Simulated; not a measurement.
Records of electronic-structure calculations.

```
(ZnS)2(CuCl)2 [001] superlattice, started as zinc blende: the cell at rest
1.0
     2.74027    2.74027    0.00000
    -2.80738    2.80738    0.00000
     0.00000    0.00000   10.79035
Cl Cu S Zn
2 2 2 2
Direct
  0.50000 0.00000 0.63456
  0.00000 0.50000 0.88244
  0.00000 0.00000 0.46466
  0.50000 0.50000 0.72749
  0.50000 0.00000 0.12968
  0.00000 0.50000 0.37944
  0.00000 0.00000 0.01805
  0.50000 0.50000 0.26368
# method: DFT PBE, scalar-relativistic, plane waves, PAW
# program: unnamed code
# settings of one run: cutoff 420 eV, 8×8×4 k-mesh, fixed occupations
# cost: 4 runs, 1.8 min in all on 8 threads of Arm Neoverse V2, shared host (the runs of this entry)
# notes: The structure was built from a prototype and need not be the compound’s stable phase. This run has no spin polarisation, although Cu can carry a moment. The starting cell was built on a prototype and not taken from a measurement, so the phase need not exist.
# space group after relaxation (within 0.01 Å): Pmm2
# lattice constant a: 3.875 Å
# lattice constant b: 3.970 Å
# lattice constant c: 10.790 Å
# volume per atom: 20.8 Å³
# gap on the k-mesh: 0.461 eV
```

[Logs are printed without paths, hosts, clocks, repeated set-up lines and the standing remarks that a program may print on its own settings, such as how far it seeks lower states.]

[Hosts, paths, dates, database ids (printed as entryN), source tags and the programs' standing remarks are cut or masked in the printed files.]
